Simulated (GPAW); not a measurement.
**N K-edge XANES of rock-salt (TiN)₁₋ₓ(TaN)ₓ at x = 1**

What does the N K edge look like in rock-salt (TiN)₁₋ₓ(TaN)ₓ at x = 1?

Calculated with GPAW 26.7.0; X-ray absorption from dipole matrix elements to empty bands, plane-wave PAW PBE, without spin-orbit coupling.

This is a report of a sequence of runs, with most program output left out.

### 1. The starting structure

Symmetry: Fm-3m, No. 225, cubic system. The conventional cell has a = 4.340 Å, b = 4.340 Å, c = 4.340 Å, α = 90.00°, β = 90.00°, γ = 90.00°. Ta has 6 N at 2.17 Å nearest. N has 6 Ta at 2.17 Å nearest. 16-atom rock-salt cell, 8 of 8 Ti sites taken by Ta at random, lattice constants typed for the ends and interpolated (Vegard). Farther neighbours and most contacts between anions are not listed.

Coordinates:

```xyz
16
Lattice="0.0000 4.3400 4.3400 4.3400 0.0000 4.3400 4.3400 4.3400 0.0000" Properties=species:S:1:pos:R:3 pbc="T T T"
Ta    0.0000    0.0000    0.0000
N     2.1700    4.3400    4.3400
Ta    2.1700    2.1700    0.0000
N     4.3400    6.5100    4.3400
Ta    2.1700    0.0000    2.1700
N     4.3400    4.3400    6.5100
Ta    4.3400    2.1700    2.1700
N     6.5100    6.5100    6.5100
Ta    0.0000    2.1700    2.1700
N     2.1700    2.1700    2.1700
Ta    2.1700    4.3400    2.1700
N     4.3400    4.3400    2.1700
Ta    2.1700    2.1700    4.3400
N     4.3400    2.1700    4.3400
Ta    4.3400    4.3400    4.3400
N     6.5100    4.3400    4.3400
```

### 2. Ground state of the crystal

A plain self-consistent run shows whether there is a gap, which decides the set-up of the core-hole run.

The input, scf.py:

```python
import numpy as np
from ase import Atoms
from ase.parallel import parprint, paropen
from gpaw import GPAW, PW, FermiDirac, Mixer, MixerDif, setup_paths
from gpaw.test import gen
setup_paths.insert(0, '.')
gen('N', name='nch1s', xcname='PBE', corehole=(1, 0, 0), write_xml=True)
from gpaw.mpi import world
world.barrier()

atoms = Atoms('TaNTaNTaNTaNTaNTaNTaNTaN',
    cell=[[0, 4.34, 4.34],
     [4.34, 0, 4.34],
     [4.34, 4.34, 0]],
    scaled_positions=[[0, 0, 0],
     [0.75, 0.25, 0.25],
     [0, 0, 0.5],
     [0.75, 0.25, 0.75],
     [0, 0.5, 0],
     [0.75, 0.75, 0.25],
     [0, 0.5, 0.5],
     [0.75, 0.75, 0.75],
     [0.5, 0, 0],
     [0.25, 0.25, 0.25],
     [0.5, 0, 0.5],
     [0.25, 0.25, 0.75],
     [0.5, 0.5, 0],
     [0.25, 0.75, 0.25],
     [0.5, 0.5, 0.5],
     [0.25, 0.75, 0.75]],
    pbc=True)
atoms.calc = calc = GPAW(legacy_gpaw=True, mode=PW(500, force_complex_dtype=True), xc='PBE', setups={1: 'nch1s'},
    kpts={'size': (5, 5, 5), 'gamma': True}, occupations=FermiDirac(0.05),
    charge=0, mixer=Mixer(0.1, 5, 50), maxiter=150,
    convergence={'density': 0.0001, 'eigenstates': 1e-6}, txt='scf.txt')
energy = atoms.get_potential_energy() + calc.get_reference_energy()
ef = calc.get_fermi_level()
out = dict(energy=energy, fermi=ef, forces=atoms.get_forces().tolist())
parprint(f'all-electron energy {energy:.4f} eV, Fermi level {ef:.4f} eV')
ev = np.array([[calc.get_eigenvalues(k, s) for k in range(len(calc.get_ibz_k_points()))] for s in range(calc.get_number_of_spins())])
out['homo'], out['lumo'], out['counts'] = ev[ev < ef].max(), ev[ev > ef].min(), sorted(set((ev < ef).sum((0, 2)).tolist()))
out['filled'] = (ev[:, 0] < ef).sum(1).tolist()
import json
with paropen('out.json', 'w') as f:
    json.dump(out, f)
```

Started as:

```
$ OMP_NUM_THREADS=1 mpirun -n 4 gpaw python scf.py
```

The job ended after 44 s (4 MPI ranks of AMD EPYC 9R14 (Zen 4), shared host; peak memory 0.35 GiB).

The mesh shows no gap, so the system is treated as a metal and the core electron is put at the Fermi level (neutral cell).

### 3. Cell without a hole, the energy reference

The photon energy needs a difference of total energies, so the cell and mesh of the coming hole run are first run without a hole.

Changes to scf.py since step 2:

```diff
@@ -32,3 +32,3 @@
 atoms.calc = calc = GPAW(legacy_gpaw=True, mode=PW(500, force_complex_dtype=True), xc='PBE', setups={1: 'nch1s'},
-    kpts={'size': (5, 5, 5), 'gamma': True}, occupations=FermiDirac(0.05),
+    kpts={'size': (5, 5, 5), 'gamma': True}, occupations=FermiDirac(0.1),
     charge=0, mixer=Mixer(0.1, 5, 50), maxiter=150,
```

Run time: 51 s. Hardware: 4 MPI ranks; peak memory 0.35 GiB.

Reference energy: -3405387.969 eV with the cores included.

### 4. Spectrum with XCH, N atom 2

The holes are 6.1 Å apart. In GPAW the data set carries the hole's charge, so charge=0 means a charged cell and charge=-1 a neutral one. The excited electron is kept in the cell, where it fills the lowest empty states and screens the hole. After the field has converged, empty bands are computed with the density fixed and the dipole matrix elements are summed.

The absorber has 6 Ta at 2.17 Å (octahedral).

The input, xas.py:

```python
import numpy as np
from ase import Atoms
from ase.parallel import parprint, paropen
from gpaw import GPAW, PW, FermiDirac, Mixer, MixerDif, setup_paths
from gpaw.test import gen
setup_paths.insert(0, '.')
gen('N', name='fch1s', xcname='PBE', corehole=(1, 0, 1), write_xml=True)
from gpaw.mpi import world
world.barrier()

atoms = Atoms('TaNTaNTaNTaNTaNTaNTaNTaN',
    cell=[[0, 4.34, 4.34],
     [4.34, 0, 4.34],
     [4.34, 4.34, 0]],
    scaled_positions=[[0, 0, 0],
     [0.75, 0.25, 0.25],
     [0, 0, 0.5],
     [0.75, 0.25, 0.75],
     [0, 0.5, 0],
     [0.75, 0.75, 0.25],
     [0, 0.5, 0.5],
     [0.75, 0.75, 0.75],
     [0.5, 0, 0],
     [0.25, 0.25, 0.25],
     [0.5, 0, 0.5],
     [0.25, 0.25, 0.75],
     [0.5, 0.5, 0],
     [0.25, 0.75, 0.25],
     [0.5, 0.5, 0.5],
     [0.25, 0.75, 0.75]],
    pbc=True)
atoms.calc = calc = GPAW(legacy_gpaw=True, mode=PW(500, force_complex_dtype=True), xc='PBE', setups={1: 'fch1s'},
    kpts={'size': (5, 5, 5), 'gamma': True}, occupations=FermiDirac(0.1),
    charge=-1, mixer=Mixer(0.1, 5, 50), maxiter=150,
    convergence={'density': 0.0001, 'eigenstates': 1e-6}, txt='scf.txt')
energy = atoms.get_potential_energy() + calc.get_reference_energy()
ef = calc.get_fermi_level()
out = dict(energy=energy, fermi=ef, forces=atoms.get_forces().tolist())
parprint(f'all-electron energy {energy:.4f} eV, Fermi level {ef:.4f} eV')
ev = np.array([[calc.get_eigenvalues(k, s) for k in range(len(calc.get_ibz_k_points()))] for s in range(calc.get_number_of_spins())])
out['homo'], out['lumo'], out['counts'] = ev[ev < ef].max(), ev[ev > ef].min(), sorted(set((ev < ef).sum((0, 2)).tolist()))
out['filled'] = (ev[:, 0] < ef).sum(1).tolist()

from ase.units import Ha
from gpaw.xas import dipole_matrix_elements
nb = int(calc.get_number_of_electrons() / 2) + 126
top, nb = nb, nb + 8 + nb // 12
nscf = calc.fixed_density(kpts={'size': (6, 6, 6), 'gamma': True}, nbands=nb,
    convergence={'bands': top, 'eigenstates': 5e-3}, maxiter=60, txt='nscf.txt')
cell = atoms.cell.array
ops = [cell.T @ U.T @ np.linalg.inv(cell.T) for U in nscf.wfs.kd.symmetry.op_scc]
E = np.arange(-6, 30, 0.1)
fwhm = np.interp(E, [4, 25], [0.9, 3.5])
Y, X, zero, highest = 0, 0, 1e9, 1e9
for spin in range(nscf.get_number_of_spins()):
    wfs = nscf.wfs
    mine = wfs.bd.get_slice()  # this rank's bands
    A = dipole_matrix_elements(wfs.setups[1])
    eps = np.zeros((wfs.kd.nibzkpts, nb))
    d = np.zeros((3, A.shape[1], wfs.kd.nibzkpts, nb), complex)
    for kpt in wfs.kpt_u:
        if kpt.s == spin and 1 in kpt.P_ani:
            eps[kpt.k, mine] = kpt.eps_n * Ha
            d[:, :, kpt.k, mine] = (kpt.weight * wfs.nspins / 2) ** 0.5 * np.inner(A, kpt.P_ani[1])
    world.sum(eps)
    world.sum(d)
    T = np.einsum('amkn,bmkn->abkn', d, d.conj()).real
    T = sum(np.einsum('ai,ijkn,bj->abkn', R, T, R) for R in ops) / len(ops)
    empty = eps > ef
    zero, highest = min(zero, eps[empty].min()), min(highest, eps[:, top - 1].min())
    lines = [(eps, T, empty)] if spin == 0 else lines + [(eps, T, empty)]
for eps, T, empty in lines:
    f = np.einsum('aakn->akn', T).reshape(3, -1)
    x = eps.ravel() - zero
    w = np.interp(x, E, fwhm) / 2.35482
    g = np.exp(-0.5 * ((E[:, None] - x) / w) ** 2) / (w * (2 * np.pi) ** 0.5)
    Y = Y + (f * empty.ravel()) @ g.T
    X = X + (f * ~empty.ravel()) @ g.T
out.update(E=E.round(2).tolist(), xas=Y.tolist(), xes=X.tolist(), zero=zero, valid=highest - zero, nk=len(eps), nb=nb)
for i in range(0, len(E), 10):
    parprint(f'{E[i]:7.2f}', *(f'{v:10.3e}' for v in Y[:, i]))
import json
with paropen('out.json', 'w') as f:
    json.dump(out, f)
```

Started as:

```
$ OMP_NUM_THREADS=1 mpirun -n 4 gpaw python xas.py
```

It took 1.9 min on 4 MPI ranks; peak memory 0.57 GiB.

The N K spectrum, N atom 2, excited-electron core hole (neutral cell) (energy from the lowest empty level; intensity scaled to a mean of 1 over the first 20 eV):

| E (eV) | intensity |
| --- | --- |
| -2.0 | 0.00 |
| -1.5 | 0.00 |
| -1.0 | 0.00 |
| -0.5 | 0.06 |
| 0.0 | 0.51 |
| 0.5 | 1.42 |
| 1.0 | 2.03 |
| 1.5 | 2.39 |
| 2.0 | 1.94 |
| 2.5 | 1.24 |
| 3.0 | 1.06 |
| 3.5 | 1.18 |
| 4.0 | 1.28 |
| 4.5 | 1.22 |
| 5.0 | 1.46 |
| 5.5 | 1.60 |
| 6.0 | 1.96 |
| 6.5 | 2.22 |
| 7.0 | 1.97 |
| 7.5 | 1.66 |
| 8.0 | 1.55 |
| 8.5 | 1.31 |
| 9.0 | 1.03 |
| 9.5 | 1.05 |
| 10.0 | 1.18 |
| 10.5 | 1.15 |
| 11.0 | 0.93 |
| 11.5 | 0.67 |
| 12.0 | 0.50 |
| 12.5 | 0.44 |
| 13.0 | 0.44 |
| 13.5 | 0.45 |
| 14.0 | 0.46 |
| 14.5 | 0.49 |
| 15.0 | 0.52 |
| 15.5 | 0.54 |
| 16.0 | 0.49 |
| 16.5 | 0.39 |
| 17.0 | 0.27 |
| 17.5 | 0.18 |
| 18.0 | 0.14 |
| 18.5 | 0.15 |
| 19.0 | 0.20 |
| 19.5 | 0.27 |
| 20.0 | 0.34 |
| 20.5 | 0.39 |
| 21.0 | 0.42 |
| 21.5 | 0.44 |
| 22.0 | 0.46 |
| 22.5 | 0.51 |
| 23.0 | 0.57 |
| 23.5 | 0.65 |
| 24.0 | 0.74 |
| 24.5 | 0.81 |
| 25.0 | 0.88 |
| 25.5 | 0.96 |
| 26.0 | 1.05 |
| 26.5 | 1.18 |
| 27.0 | 1.31 |
| 27.5 | 1.44 |
| 28.0 | 1.52 |
| 28.5 | 1.53 |
| 29.0 | 1.45 |
| 29.5 | 1.31 |

Main maxima below 24 eV (height): 1.5 eV (2.39), 3.9 eV (1.29), 6.5 eV (2.22), 10.2 eV (1.19) and 15.4 eV (0.54). A K edge sees empty p states; the first features are N p mixed into the empty d states of the Ta neighbours, and the broad ones above probably into the cations' higher empty bands.

The total-energy difference is 406.68 eV. One term is added: -7.82 eV, since the hole is spin-paired here and a spin-polarised one costs that much less in the free atom (computed apart). The photon energy is then 398.86 eV. The functional leaves an error of a few eV in such absolute values.

### 5. Outcome

| Item | Value |
| --- | --- |
| absorber and edge | N K, atom 2 of the ground-state input (counted from 1) |
| surroundings | 6 Ta at 2.17 Å (octahedral) |
| highest intensity below 16 eV | 1.5 eV above the zero, height 2.39 |
| photon energy of the zero, with the added terms | 398.9 eV (raw 406.7 eV; uncertain by a few eV) |

In words: The N K edge of atom 2, with 6 Ta at 2.17 Å (octahedral), has its highest intensity of the first 16 eV at 1.5 eV above the zero, near 400 eV in photon energy (uncertain by a few eV), 2.4 times the mean level of the first 20 eV (Gaussian full width 0.9 eV up to 4 eV, rising linearly to 3.5 eV at 25 eV). The holes are only 6.1 Å apart, so the shape is probably not converged with cell size; no larger cell was run here.

[Logs are printed without paths, hosts, clocks, repeated set-up lines and the standing remarks that a program may print on its own settings, such as how far it seeks lower states.]

[Hosts, paths, dates, database ids (printed as entryN), source tags and the programs' standing remarks are cut or masked in the printed files.]

[Lists of maxima count a maximum above −3 eV only where it reaches 4 % of the highest in the window and stands out from its surroundings by 2 % of it (1.5 % where it reaches 55 %); shoulders and weaker maxima are passed over, and of the rest the first, up to two pre-edge ones and the few strongest are named.]
